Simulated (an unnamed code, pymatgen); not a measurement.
# Simulating diffraction from LaTi2Ga2

Wanted: positions, intensities and indices of the lines of LaTi2Ga2. A made-up structure: cell and coordinates come from a r2SCAN relaxation of a made-up starting structure.

Library: pymatgen 2026.9.24; kinematic powder neutron diffraction, constant wavelength, bound coherent scattering lengths of natural elements, Lorentz factor 1/(sin² θ cos θ), nuclear scattering alone.

## Run 1: neutrons of λ = 1.909 Å

File sample.cif:

```cif
data_sample
_cell_length_a 4.82979
_cell_length_b 4.82979
_cell_length_c 5.40836
_cell_angle_alpha 90.0000
_cell_angle_beta 90.0000
_cell_angle_gamma 120.0000
_space_group_name_H-M_alt 'P-3m1'
_space_group_IT_number 164
loop_
_space_group_symop_operation_xyz
  'x,y,z'
  '-x,-y,-z'
  '-y,x-y,z'
  'y,-x+y,-z'
  '-x+y,-x,z'
  'x-y,x,-z'
  'y,x,-z'
  '-y,-x,z'
  'x-y,-y,-z'
  '-x+y,y,z'
  '-x,-x+y,-z'
  'x,x-y,z'
loop_
_atom_site_label
_atom_site_type_symbol
_atom_site_fract_x
_atom_site_fract_y
_atom_site_fract_z
_atom_site_occupancy
  La1 La 0.000000 0.000000 0.000000 1
  Ga1 Ga 0.666667 0.333333 0.19552 1
  Ti1 Ti 0.666667 0.333333 0.65251 1
```

run.py:

```python
from pymatgen.analysis.diffraction.neutron import NDCalculator
from pymatgen.io.cif import CifParser

s = CifParser("sample.cif", occupancy_tolerance=1.01).parse_structures(primitive=False)[0]
print(s.composition.formula, "|", len(s), "sites | density %.3f g/cm^3" % s.density)
calc = NDCalculator(wavelength=1.909)
pat = calc.get_pattern(s, two_theta_range=(5, 80))
print("two_theta,d_spacing,intensity,reflections")
for tt, d, i, hkls in zip(pat.x, pat.d_hkls, pat.y, pat.hkls):
    if i < 0.1:
        continue
    print(f"{tt:.3f},{d:.4f},{i:.2f}," + " ".join("(" + " ".join(map(str, h["hkl"])) + ")x%d" % h["multiplicity"] for h in hkls))
```

```console
$ python run.py
```

```text
La1 Ti2 Ga2 | 5 sites | density 5.685 g/cm^3
two_theta,d_spacing,intensity,reflections
20.330,5.4084,42.79,(0 0 0 1)x2
26.382,4.1827,5.12,(1 0 -1 0)x6
33.534,3.3087,100.00,(1 0 -1 1)x12
46.564,2.4149,23.87,(2 -1 -1 0)x6
49.709,2.2709,28.17,(1 0 -1 2)x12
51.299,2.2051,46.60,(2 -1 -1 1)x12
54.310,2.0914,1.40,(2 0 -2 0)x6
58.594,1.9506,38.16,(2 0 -2 1)x12
63.938,1.8028,2.23,(0 0 0 3)x2
70.415,1.6556,33.87,(1 0 -1 3)x12
70.475,1.6543,16.61,(2 0 -2 2)x12
74.280,1.5809,1.79,(3 -1 -2 0)x12
77.957,1.5174,51.81,(3 -1 -2 1)x24
```

Run time: 1.1 s on 4 threads of Arm Neoverse V2, on a shared host, peak memory 0.18 GiB.

13 lines are printed; the strongest is 101 at 33.53° (d = 3.309 Å).

## Run 2: neutrons of λ = 1.909 Å

Changes to sample.cif:

```diff
@@ -32 +32 @@
-  Ga1 Ga 0.666667 0.333333 0.19552 1
+  Ga1 Ga 0.666667 0.333333 0.19552 0.9
```

```console
$ python run.py
```

```text
La1 Ti2 Ga1.8 | 5 sites | density 5.474 g/cm^3
two_theta,d_spacing,intensity,reflections
20.330,5.4084,46.06,(0 0 0 1)x2
26.382,4.1827,7.95,(1 0 -1 0)x6
33.534,3.3087,100.00,(1 0 -1 1)x12
46.564,2.4149,22.48,(2 -1 -1 0)x6
49.709,2.2709,28.84,(1 0 -1 2)x12
51.299,2.2051,50.16,(2 -1 -1 1)x12
54.310,2.0914,2.17,(2 0 -2 0)x6
58.594,1.9506,38.16,(2 0 -2 1)x12
63.938,1.8028,1.99,(0 0 0 3)x2
70.415,1.6556,35.49,(1 0 -1 3)x12
70.475,1.6543,17.00,(2 0 -2 2)x12
74.280,1.5809,2.77,(3 -1 -2 0)x12
77.957,1.5174,51.81,(3 -1 -2 1)x24
```

It took 1.1 s on 4 threads of Arm Neoverse V2 (shared host), peak memory 0.18 GiB.

13 lines are printed; the strongest is 101 at 33.53° (d = 3.309 Å), with vacancies on the Ga site 2, x = 0.1.

**Reading.** The cell of run 1 is trigonal, P-3m1. In the true structure no condition holds for general hkl: the lattice is primitive. The space group sets no further condition on zones or rows. Absences alone leave P3, P-3, P312, P321, P3m1, P31m, P-31m, P-3m1, P6, P-6, P6/m, P622, P6mm, P-6m2, P-62m and P6/mmm; intensities must choose among them. pymatgen writes hexagonal indices with four numbers and prints one member of each family of equal d, which need not be the member that the centring allows; its multiplicities count absent members too.

[Logs are printed without paths, hosts, clocks, repeated set-up lines and the standing remarks that a program may print on its own settings, such as how far it seeks lower states.]

[A formula made up here can match a known compound.]
